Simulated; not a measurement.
Records of electronic-structure calculations. Some values are withheld and marked by numbers in brackets.

**Lattice dynamics of AgBr (model cell, started as layered BN type)**

The structure is hexagonal, space group P6_3/mmc (No. 194). The conventional cell has a = 4.713 Å, b = 4.713 Å, c = 6.201 Å, α = 90.00°, β = 90.00°, γ = 120.00°. Ag has 5 Br at 2.72 to 3.10 Å nearest. Nearest to Br lie 5 Ag at 2.72 to 3.10 Å. Farther neighbours and most contacts between anions are not listed.

```yaml
method: DFT PBE, scalar-relativistic, plane waves, PAW; PAW set soft_1
program: unnamed code
settings_of_one_run: cutoff 420 eV, 9×9×6 k-mesh, 3×3×2 q-mesh, fixed occupations, PAW set soft 1
cost: 7 runs, 17 min in all on 4 threads of Arm Neoverse V2, shared host (the runs of this entry)
notes: The structure was built from a prototype and need not be the compound’s stable phase. The program’s warnings: phonon interpolation lacks quadrupole term and vibrations at or below zero. The program warns that the interpolation holds no quadrupole term, so branches close to Γ can be off in this crystal. The starting cell was built on a prototype and not taken from a measurement, so the phase need not exist. These are harmonic frequencies at zero temperature: anharmonic shifts, linewidths and thermal expansion are left out.
space_group_after_relaxation_within_0p01_a: P6_3/mmc
volume_per_atom: 29.8 Å³
gap_on_the_k_mesh: 1.17 eV
highest_optical_mode_at_the_zone_centre_no_lo_to_term: [1]
top_of_the_zone_centre_spectrum_with_the_field: 141 cm⁻¹
lowest_optical_zone_centre_mode: -26.9 cm⁻¹
mean_high_frequency_dielectric_constant: 4.72
largest_born_charge_third_of_the_trace: 1.38 e
lowest_mode_on_the_q_mesh_acoustic_modes_at_gamma_apart: -26.9 cm⁻¹
highest_frequency_on_the_path_or_at_a_solved_wavevector: 142 cm⁻¹
imaginary_modes_on_the_3x3x2_q_mesh: yes
```

Fill in the bracketed values.

[1] highest optical mode at the zone centre (no LO-TO term) (AgBr (model cell, started as layered BN type)): 122 cm⁻¹. Without the field, the optical modes at Γ span -27 to 122 cm⁻¹ (negative means imaginary).

[Logs are printed without paths, hosts, clocks, repeated set-up lines and the standing remarks that a program may print on its own settings, such as how far it seeks lower states.]

[Hosts, paths, dates, database ids (printed as entryN), source tags and the programs' standing remarks are cut or masked in the printed files.]
